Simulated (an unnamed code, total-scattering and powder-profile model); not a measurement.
**The PDF of Cd2CoS2Cl2**

Space group I4/mmm (no. 139), a = 4.7144 Å, c = 13.3628 Å.

| site | atom | x | y | z |
| --- | --- | --- | --- | --- |
| 4e | Cd | 1/2 | 1/2 | 0.1169 |
| 2a | Co | 0 | 0 | 0 |
| 4e | Cl | 0 | 0 | 0.1994 |
| 4c | S | 0 | 1/2 | 0 |

A made-up structure: cell and coordinates come from a PBE relaxation of a made-up starting structure.

G(r) = 4πr[ρ(r) − ρ₀] is calculated in real space: each pair gives a Gaussian of variance (Ui + Uj)(1 − δ₂/r² + Qbroad²r²) and weight bi bj/⟨b⟩², damped by exp(−(Qdamp r)²/2) and cut at Qmax. Settings: X-ray weights (bi = Z), Uiso Cd 0.0033, Co 0.004, Cl 0.0043, S 0.0036 Å², Qmax 24 Å⁻¹, Qdamp 0.03 Å⁻¹, Qbroad 0.017 Å⁻¹, δ₂ 0 Å², r up to 10.0 Å.

Q: Where are the maxima of G(r), and which pairs make the first ones?

| maximum (Å) | G (Å⁻²) | heaviest pairs near it |
| --- | --- | --- |
| 2.41 | 0.6 | Co–S 2.357 Å, 4 per Co on average; Cd–Cl 2.455 Å, 1 per Cd on average |
| 2.82 | 2.4 | Cd–S 2.828 Å, 4 per Cd on average |
| 3.62 | 4.8 | Cd–Co 3.682 Å, 4 per Cd on average; Cd–Cl 3.511 Å, 4 per Cd on average; Cl–S 3.557 Å, 4 per Cl on average |

Weights bi bj/⟨b⟩² an atom pair: Cd–Cd 3.16, Cd–Co 1.78, Cd–Cl 1.12, Cd–S 1.05, Co–Co 1.00, Co–Cl 0.63, Co–S 0.59, Cl–Cl 0.40, Cl–S 0.37, S–S 0.35.

Further pairs under 3.3 Å, not among the heaviest above: Co–Cl 2.664 Å, 2 per Co; Cd–Cd 3.125 Å, 1 per Cd.

Maxima of clear prominence from the shortest distance on, r in Å (G in Å⁻²): 2.41 (0.6), 2.82 (2.4), 3.62 (4.8), 4.75 (3.5), 5.51 (4.3), 6.66 (0.6), 7.48 (8.8), 8.57 (4.6), 9.44 (-0.3).

Cost of the run (unnamed code, cell relaxation, PBE, spin-polarised, Cd2CoS2Cl2, 7 atoms, k-mesh 9×9×9, cutoff 420 eV): 4.3 min of wall time on 4 threads of Arm Neoverse V2, shared host.

[A formula made up here can match a known compound.]
